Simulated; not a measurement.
# Stack of 1T-ZrS2 under arsenene, shifted by two thirds of the diagonal in a perpendicular field, part 2 of 3

What dipole does a perpendicular field induce in the stack of 1T-ZrS2 under arsenene, shifted by two thirds of the diagonal, and does the gap follow? A positive field points along +c.

Plane-wave DFT, PBE-D3(BJ), built-in PAW (the session's first sound run).

So far. Step 2 (Relaxing the slab): The lattice constant a goes from 3.645 to 3.613 Å.

## Step 3: Atoms held, field 0

A sawtooth potential applies the field, turning back in the middle of the vacuum. With the dipole correction the typed value is the field outside the slab. The induced dipole is small, so the SCF threshold is tight.

The cell differs from the one that the last finished run ended in (c 38.902 → 25.782 Å).

input.yaml reads:

```yaml
crystal:
  lattice:
    - [3.6129434884, 0.0, 0.0]
    - [-1.8064717442, 3.1289008434, 0.0]
    - [0.0, 0.0, 25.7821576241]
  atoms:
    - { symbol: S, position: [0.6666666667, 0.3333333333, 0.3490786198] }
    - { symbol: Zr, position: [0.0, 0.0, 0.40632987] }
    - { symbol: S, position: [0.3333333333, 0.6666666667, 0.4635034798] }
    - { symbol: As, position: [0.3333333333, 0.6666666667, 0.5971521443] }
    - { symbol: As, position: [0.0, 0.0, 0.6509213802] }
kpoints:
  mp_grid: { grid: [18, 18, 1] }
  band_path:
    path: [[0, 0, 0], [0.5, 0, 0], [0.33333333, 0.33333333, 0], [0, 0, 0]]
    npoints: 16
hamiltonian:
  xc: pbe
  dispersion: d3bj
scf:
  occupations: { method: fermi_dirac, width: 0.05 }
  convergence: { dr2_threshold: 1.0e-10 }
efield:
  axis: 3
  dipole_correction: true
  ramp_position: 0.97
  ramp_width: 0.06
  amplitude: 0
output:
  dos: { projected: true, e_range: [-6, 5] }
  bader: true
  write_potential: true
  write_density: true
  volumetric_format: npy
  elf: true
```

Command:

```console
$ dft run input.yaml --threads 4 --pin off --max-ram 6144MiB --backend cpu --events-out ev --progress --plain --runs-dir out
```

Numbers of over 12 decimals in the logs are rounded to 6 here.

The program printed:

```text
[...]
Crystal: 5 atoms, lattice volume = 291.455 Å³
Basis set: ecut = 420 eV, 5619 PW (Γ)
Bands: 33, of which v1, the nominal top of the filled ones, is band 27 counted from 1 (26 counted from 0)
Symmetry: 6 space group operations
[...]
k-points: 37 of 324 (time reversal used)
[...]
SCF iter   1: F=—  HF=-15706.247405 eV  |F-HF|=—  |Δ(HF+E_count)|=         —  Δρ=1.00e-3  dr2=3.86e-2  ethr=1.77e-3  p=0.062 e·Å  D=3.82e-2 V/Å  ΔV_dip=-0.99 eV  dr2_dipole=1.44e-2  V_vac-E_F(+/−)=4.78/5.76 eV  ⟨swp⟩=7.7  Hψ=5539  notcnv=0
efield: sawtooth ramp at fractional position 0.9700 (set: `efield.ramp_position`, or a place that a band, a saddle search or an elastic batch's reference lends), width 0.0600; the density the first Hamiltonian is built on has a dipole p = 0.062 e·Å; the dipole correction subtracts the counter field D = 3.82e-2 V/Å, which shifts the + side's vacuum level by -0.99 eV against the − side's; the planar-averaged density in the ramp window peaks in size at 9.9e-6 e/Å³
[...]
SCF iter   2: F=—  HF=-15706.240619 eV  |F-HF|=—  |Δ(HF+E_count)|=   6.79e-3  Δρ=1.21e-3  dr2=1.93e-2  ethr=7.15e-5  p=0.025 e·Å  D=1.54e-2 V/Å  ΔV_dip=-0.40 eV  dr2_dipole=3.62e-3  V_vac-E_F(+/−)=5.15/5.54 eV  ⟨swp⟩=2.2  Hψ=2035  notcnv=0  defer=33
[...]
SCF iter  12: F=-15706.237885 eV  HF=-15706.237885 eV  |F-HF|=2.55e-11  |Δ(HF+E_count)|=  2.53e-10  Δρ=5.46e-8  dr2=3.05e-11  ethr=1.00e-12  p=0.028 e·Å  D=1.71e-2 V/Å  ΔV_dip=-0.44 eV  dr2_dipole=1.01e-11  V_vac-E_F(+/−)=5.17/5.61 eV  ⟨swp⟩=8.2  Hψ=3441  notcnv=0
SCF 1 converged in 12 iterations: F = -15706.237885 eV  dr2 = 3.05e-11
[...]
NSCF: frozen V_eff on 49 k-points
efield: sawtooth ramp at fractional position 0.9700 (kept from the solve that this one continues, or follows in the run), width 0.0600; the density the first Hamiltonian is built on has a dipole p = 0.028 e·Å; the dipole correction subtracts the counter field D = 1.71e-2 V/Å, which shifts the + side's vacuum level by -0.44 eV against the − side's; the planar-averaged density in the ramp window peaks in size at 3.0e-7 e/Å³
WARN: The output density's exchange-correlation potential varies sharply where the density is thin. Do not read a vacuum level from v_tot or v_xc, or from such a field of the output density. On a cell that repeats whose density bears no net charge and no dipole along the vacuum's axis use v_es (v_loc + v_h of the components); under efield.dipole_correction with no amplitude use v_es + v_field, which holds any externa [...]
SCF converged after 12 iterations
Free energy (F): -15706.237885 eV
[...]
Internal energy: -15706.237442 eV  (E = F + TS)
E sigma→0 (E₀):  -15706.237664 eV
Entropy (-TS):   -0.000443 eV (-0.089 meV/atom)
Fermi energy:    -0.042649 eV
Dipole field:    D = 0.017124 V/Å  (p = 0.027582 e·Å, saw-weighted, corrected)
Work function:   Φ+ = 5.1696 eV   Φ− = 5.6111 eV
Levels:          The Fermi level and band energies are counted from a zero that moves with the ramp; work functions are not
[...]
--- Band table (eV; the first three rows and the last of 37) ---
  k-point 0: bands = [... 23 lower, -0.8260, -0.4821, -0.2896, -0.2896, 0.8755, 0.8755, 1.5582, 1.9279, ... 2 higher]
  k-point 1: bands = [... 23 lower, -0.9281, -0.7532, -0.4503, -0.3848, 0.9186, 0.9984, 1.7176, 2.1968, ... 2 higher]
  k-point 2: bands = [... 23 lower, -1.5339, -1.1588, -0.6293, -0.4051, 0.9314, 1.2872, 1.8926, 2.3887, ... 2 higher]
  k-point 36: bands = [... 23 lower, -2.7171, -2.5250, -2.2012, -1.9585, 1.7040, 1.7423, 2.3203, 2.3613, ... 2 higher]
--- Bader charges: 5 sites ---
  site symbol  charge [e]  shift [e]
     0      S     -1.0336     0.0006
     1     Zr      2.0594     0.0012
     2      S     -1.0556     0.0006
     3     As      0.0336     0.0000
     4     As     -0.0039     0.0000
  estimated error of the sums over rays = 8.1e-4 e
```

The job ended after 28 s (4 threads of Arm Neoverse V2, shared host; peak memory 0.79 GiB).

This step gave:

```
energy at zero smearing            : -15706.2377 eV
dipole along the normal            : 0.02758 e·Å
gap along the path                 : 0.4680 eV
smallest direct gap along the path : 1.092 eV
step between the vacuum levels     : -0.4415 eV
ionisation energy, upper face      : 5.417 eV
electron affinity, upper face      : 4.949 eV
ionisation energy, lower face      : 5.858 eV
gap, the smaller of path and mesh  : 0.4680 eV
```

Running mean over a fixed 2.7 Å (it still follows the layers) of the planar mean; the ramp of the sawtooth is left out. Table of electron's electrostatic potential energy less the Fermi level by z:

z (Å), electron's electrostatic potential energy less the Fermi level (eV) and a bar from the least value:
```
      3.5       5.61 ##############################
      4.0       5.61 ##############################
      4.5       5.61 ##############################
      5.0       5.61 ##############################
      5.5       5.61 ##############################
      6.0       5.59 ##############################
      6.5       5.48 ##############################
      7.0       4.98 #############################
      7.5       3.43 ##########################
      8.0       1.32 #####################
      8.5      -0.91 #################
      9.0      -3.97 ##########
      9.5      -7.24 ####
     10.0      -8.70 #
     10.5      -8.95 
     11.0      -8.69 #
     11.5      -7.07 ####
     12.0      -3.77 ###########
     12.5      -0.93 #################
     13.0       0.98 ####################
     13.5       2.11 #######################
     14.0       2.24 #######################
     14.5       1.17 #####################
     15.0      -0.66 #################
     15.5      -1.95 ##############
     16.0      -2.67 #############
     16.5      -2.27 ##############
     17.0      -1.18 ################
     17.5       0.57 ####################
     18.0       2.24 #######################
     18.5       3.52 ##########################
     19.0       4.63 ############################
     19.5       5.03 #############################
     20.0       5.13 #############################
     20.5       5.16 #############################
     21.0       5.17 #############################
     21.5       5.17 #############################
     22.0       5.17 #############################
     22.5       5.17 #############################
```

The density of states has structure finer than the step of the table below, so its rows give means over 0.25 eV, whole bins alone (the curve runs from -6 to 2.22 eV). Peaks (eV: height): -4.040: 12.5, -3.930: 10.9, -3.710: 8.91, -3.300: 11.2, -3.190: 17.9, -3.110: 11.5, -0.350: 7.11.

Table of density of states by energy, zero at the Fermi level of the run, which the smearing sets inside the gap; means over each step:

energy (eV), density of states (states/eV a cell) and a bar:
```
    -5.50        0.0 
    -5.25        0.1 
    -5.00        1.1 ####
    -4.75        1.5 #####
    -4.50        2.8 #########
    -4.25        3.8 #############
    -4.00        7.4 #########################
    -3.75        4.4 ###############
    -3.50        2.5 ########
    -3.25        8.9 ##############################
    -3.00        5.4 ##################
    -2.75        4.1 ##############
    -2.50        3.5 ############
    -2.25        4.7 ################
    -2.00        4.4 ###############
    -1.75        4.6 ################
    -1.50        5.0 #################
    -1.25        2.3 ########
    -1.00        1.6 ######
    -0.75        1.4 #####
    -0.50        1.6 ######
    -0.25        1.5 #####
     0.00        0.0 
     0.25        0.6 ##
     0.50        1.2 ####
     0.75        1.5 #####
     1.00        2.4 ########
     1.25        1.9 ######
     1.50        2.0 #######
     1.75        2.9 ##########
     2.00        3.4 ###########
```

Projected DOS per atom over height of the atomic layer and energy from the Fermi level. Layers: S Zr S As As from below.

Values in states/eV, 22 rows by 5 columns, each cell a mean:
```
0.21 1.19 0.21 0.65 0.68
0.18 1.20 0.18 0.49 0.50
0.19 1.49 0.18 0.01 0.02
0.20 1.53 0.20 0.01 0.02
0.15 0.88 0.14 0.01 0.02
0.03 0.15 0.02 0.00 0.00
0.10 0.03 0.08 0.54 0.56
0.06 0.04 0.07 0.63 0.65
0.18 0.06 0.20 0.59 0.61
0.74 0.14 0.73 0.88 0.91
1.59 0.31 1.44 0.69 0.67
1.57 0.32 1.26 0.72 0.78
0.81 0.32 0.77 0.74 0.84
1.26 0.61 0.84 0.44 0.50
2.06 2.03 2.58 0.79 0.76
0.99 0.57 0.62 0.76 0.74
1.47 1.09 1.75 0.78 0.67
0.77 0.86 1.14 0.28 0.24
0.49 0.57 0.63 0.05 0.05
0.22 0.28 0.26 0.00 0.00
0.00 0.00 0.00 0.00 0.00
0.00 0.00 0.00 0.00 0.00
```
Columns: height of the atomic layer (Å) from 9 to 16.8 (not evenly spaced); rows upwards: energy from the Fermi level (eV) from -5.96 to 2.14.

Electronic bands along the path, in eV, zero at the Fermi level of the run, which the smearing sets inside the gap:

| point | band 24 | band 25 | band 26 | band 27 | band 28 | band 29 | band 30 | band 31 |
| --- | --- | --- | --- | --- | --- | --- | --- | --- |
| Γ | -0.78 | -0.44 | -0.25 | -0.25 | 0.92 | 0.92 | 1.60 | 1.97 |
| halfway | -1.64 | -1.51 | -1.38 | -0.43 | 0.66 | 1.54 | 2.12 | 2.48 |
| M | -2.23 | -2.11 | -1.70 | -1.57 | 0.22 | 1.79 | 2.77 | 2.96 |
| halfway | -2.72 | -2.54 | -2.21 | -1.59 | 0.99 | 2.44 | 2.66 | 2.76 |
| K | -2.67 | -2.48 | -2.16 | -1.92 | 1.75 | 1.78 | 2.36 | 2.40 |
| halfway | -2.48 | -2.37 | -1.49 | -0.45 | 1.30 | 1.54 | 2.58 | 2.89 |
| Γ | -0.78 | -0.44 | -0.25 | -0.25 | 0.92 | 0.92 | 1.60 | 1.97 |

ELF in the ca plane at fractional y = 0.667, with atoms of S and As within 0.2 Å of it. It is the smooth field of the valence electrons, not physical close to the nuclei.

Ten even steps from '0' (0.00) to '9' (0.87), each cell a mean:
```
00001357998422112332100012235566776421000000
00001368998522101110000001124556787521000000
00000246887421124665200134456666665310000000
00000023455311369999720478766664432100000000
00000000111113688789941698645653100000000000
00000000000014785039951797323542100000000000
00000000000013797359941698434542100000000000
00000001233212589999830588766653211000000000
00000135676311147887510267666665553210000000
```
Columns run along c (16.0 Å, from fractional 0.22 to 0.84 of the cell), rows up along a (3.6 Å). Atoms in or near the plane, at fractional coordinates: S at (0.46, 0.33), As at (0.60, 0.33).

Electrostatic potential energy in the ca plane at fractional y = 0.667, with atoms of S and As within 0.2 Å of it. With pseudopotentials it is smooth inside the atoms' cores, unlike the true potential.

Ten even steps from '0' (-23 eV) to '9' (5 eV), each cell a mean:
```
99999999877654467899999999888766789999999999
99999999776653467899999999988755789999999999
99999999877765567889999998877777889999999999
99999999988877775457999986434788899999999999
99999999999888750002799963563478999999999999
99999999999988730000699854997278999999999999
99999999999988730001699853895378999999999999
99999999999887762115899974232578999999999999
99999999988766677778999987666777899999999999
```
Columns run along c (16.0 Å, from fractional 0.22 to 0.84 of the cell; values clipped at the 3rd and 97th percentile), rows up along a (3.6 Å). Atoms in or near the plane, at fractional coordinates: S at (0.46, 0.33), As at (0.60, 0.33).

Valence density in the ca plane at fractional y = 0.667, with atoms of S and As within 0.2 Å of it. It is the smooth field of the valence electrons, not physical close to the nuclei.

Ten steps, logarithmic in the rise over the least value, from '0' (0 e/Å³) to '9' (24 e/Å³), each cell a mean:
```
00000001122222111100000000011111100000000000
00000001122222110000000000001111100000000000
00000000111111111110000000111111100000000000
00000000011111122221100011232211000000000000
00000000000001123333100013675210000000000000
00000000000001233233210125997310000000000000
00000000000001133333200125896310000000000000
00000000000001123332100012453211000000000000
00000000111111112211000001122111100000000000
```
Columns run along c (16.0 Å, from fractional 0.22 to 0.84 of the cell), rows up along a (3.6 Å). Atoms in or near the plane, at fractional coordinates: S at (0.46, 0.33), As at (0.60, 0.33).

The gap is 0.47 eV, with the valence edge 5.42 eV and the conduction edge 4.95 eV under the upper vacuum level.

## Step 4: Single point, field 0.1 V/Å

input.yaml: that of step 3 with these lines changed.

```diff
@@ -27,6 +27,4 @@
   ramp_width: 0.06
-  amplitude: 0
+  amplitude: 0.1
 output:
-  dos: { projected: true, e_range: [-6, 5] }
-  bader: true
   write_potential: true
@@ -34,2 +32 @@
   volumetric_format: npy
-  elf: true
```

The program printed:

```text
[...]
Crystal: 5 atoms, lattice volume = 291.455 Å³
Basis set: ecut = 420 eV, 5619 PW (Γ)
Bands: 33, of which v1, the nominal top of the filled ones, is band 27 counted from 1 (26 counted from 0)
Symmetry: 6 space group operations
[...]
k-points: 37 of 324 (time reversal used)
[...]
k-point 0: bands = [... 23 lower, -0.8469, -0.4402, -0.2444, -0.2444, 0.8567, 0.8567, 1.5705, 1.9434, ... 2 higher]
  k-point 1: bands = [... 23 lower, -0.9490, -0.7066, -0.4110, -0.3395, 0.8998, 0.9794, 1.7079, 2.2347, ... 2 higher]
  k-point 2: bands = [... 23 lower, -1.5046, -1.1795, -0.5840, -0.3668, 0.9125, 1.2681, 1.8770, 2.4322, ... 2 higher]
  k-point 36: bands = [... 23 lower, -2.7482, -2.5429, -2.1549, -1.9273, 1.6851, 1.7871, 2.3025, 2.3437, ... 2 higher]
[key lines of the parts left out:]
SCF converged after 14 iterations
Free energy (F): -15706.243572 eV
Fermi energy:    -0.032359 eV
Dipole field:    D = 0.053523 V/Å  (p = 0.086209 e·Å, saw-weighted, corrected)
```

Wall time 17 s (4 threads); peak memory 0.79 GiB.

The dipole is 0.0862 e·Å, 0.0586 e·Å from its value without field, and the gap 0.404 eV.

## Step 5: Atoms held, field -0.1 V/Å

input.yaml: that of step 4 with these lines changed.

```diff
@@ -27,3 +27,3 @@
   ramp_width: 0.06
-  amplitude: 0.1
+  amplitude: -0.1
 output:
```

The program printed:

```text
[...]
Crystal: 5 atoms, lattice volume = 291.455 Å³
Basis set: ecut = 420 eV, 5619 PW (Γ)
Bands: 33, of which v1, the nominal top of the filled ones, is band 27 counted from 1 (26 counted from 0)
Symmetry: 6 space group operations
[...]
k-points: 37 of 324 (time reversal used)
[...]
k-point 0: bands = [... 23 lower, -0.8034, -0.5262, -0.3387, -0.3387, 0.8962, 0.8962, 1.5380, 1.9179, ... 2 higher]
  k-point 1: bands = [... 23 lower, -0.9057, -0.8035, -0.4915, -0.4338, 0.9394, 1.0192, 1.7248, 2.1588, ... 2 higher]
  k-point 2: bands = [... 23 lower, -1.5507, -1.1364, -0.6783, -0.4451, 0.9521, 1.3081, 1.9080, 2.3428, ... 2 higher]
  k-point 36: bands = [... 23 lower, -2.6842, -2.5081, -2.2483, -1.9911, 1.6936, 1.7248, 2.3397, 2.3812, ... 2 higher]
[key lines of the parts left out:]
SCF converged after 14 iterations
Free energy (F): -15706.238045 eV
Fermi energy:    -0.052962 eV
Dipole field:    D = -0.019082 V/Å  (p = -0.030736 e·Å, saw-weighted, corrected)
```

Run time: 17 s. Hardware: 4 threads; peak memory 0.78 GiB.

The dipole is -0.0307 e·Å, -0.0583 e·Å from its value without field, and the gap 0.538 eV.

## Step 6: Atoms held, field 0.5 V/Å

input.yaml: that of step 5 with these lines changed.

```diff
@@ -27,3 +27,3 @@
   ramp_width: 0.06
-  amplitude: -0.1
+  amplitude: 0.5
 output:
```

The program printed:

```text
[...]
Crystal: 5 atoms, lattice volume = 291.455 Å³
Basis set: ecut = 420 eV, 5619 PW (Γ)
Bands: 33, of which v1, the nominal top of the filled ones, is band 27 counted from 1 (26 counted from 0)
Symmetry: 6 space group operations
[...]
k-points: 37 of 324 (time reversal used)
[...]
k-point 0: bands = [... 23 lower, -0.9091, -0.3012, -0.1064, -0.1064, 0.8057, 0.8057, 1.5757, 2.0272, ... 2 higher]
  k-point 1: bands = [... 23 lower, -1.0106, -0.5633, -0.2793, -0.2015, 0.8481, 0.9278, 1.6681, 2.3637, ... 2 higher]
  k-point 2: bands = [... 23 lower, -1.3843, -1.2404, -0.4458, -0.2374, 0.8604, 1.2157, 1.8240, 2.5713, ... 2 higher]
  k-point 36: bands = [... 23 lower, -2.8490, -2.6024, -2.0019, -1.8241, 1.6336, 1.9221, 2.2520, 2.3003, ... 2 higher]
[key lines of the parts left out:]
SCF converged after 13 iterations
Free energy (F): -15706.325507 eV
Fermi energy:    0.006451 eV
Dipole field:    D = 0.201485 V/Å  (p = 0.324529 e·Å, saw-weighted, corrected)
```

Wall time 17 s (4 threads); peak memory 0.78 GiB; 66 s of CPU time.

The dipole is 0.325 e·Å, 0.297 e·Å from its value without field, and the gap 0.211 eV.

## Step 7: Single point, field -0.3 V/Å

input.yaml: that of step 6 with these lines changed.

```diff
@@ -27,4 +27,6 @@
   ramp_width: 0.06
-  amplitude: 0.5
+  amplitude: -0.3
 output:
+  dos: { projected: true, e_range: [-6, 5] }
+  bader: true
   write_potential: true
@@ -32 +34,2 @@
   volumetric_format: npy
+  elf: true
```

The program printed:

```text
[...]
Crystal: 5 atoms, lattice volume = 291.455 Å³
Basis set: ecut = 420 eV, 5619 PW (Γ)
Bands: 33, of which v1, the nominal top of the filled ones, is band 27 counted from 1 (26 counted from 0)
Symmetry: 6 space group operations
[...]
k-points: 37 of 324 (time reversal used)
[...]
k-point 36: bands = [... 23 lower, -2.6143, -2.4957, -2.3274, -2.0582, 1.5854, 1.7703, 2.3814, 2.4258, ... 2 higher]
--- Bader charges: 5 sites ---
  site symbol  charge [e]  shift [e]
     0      S     -1.0190     0.0006
     1     Zr      2.0610     0.0012
     2      S     -1.0615     0.0006
     3     As      0.0465     0.0000
     4     As     -0.0271     0.0000
  estimated error of the sums over rays = 8.5e-4 e
[key lines of the parts left out:]
SCF converged after 13 iterations
Free energy (F): -15706.255805 eV
Fermi energy:    -0.072982 eV
Dipole field:    D = -0.091109 V/Å  (p = -0.146748 e·Å, saw-weighted, corrected)
```

Run time: 28 s. Hardware: 4 threads; peak memory 0.78 GiB.

The dipole is -0.147 e·Å, -0.174 e·Å from its value without field, and the gap 0.691 eV.

(Part 2 of 3 ends here.)

[Logs are printed without paths, hosts, clocks, repeated set-up lines and the standing remarks that a program may print on its own settings, such as how far it seeks lower states.]

[Hosts, paths, dates, database ids (printed as entryN), source tags and the programs' standing remarks are cut or masked in the printed files.]

[Maps of the electrostatic potential energy from the program leave out the sawtooth potential of an applied field or a dipole correction, so their vacuum need not be flat; planar profiles and work functions include it.]
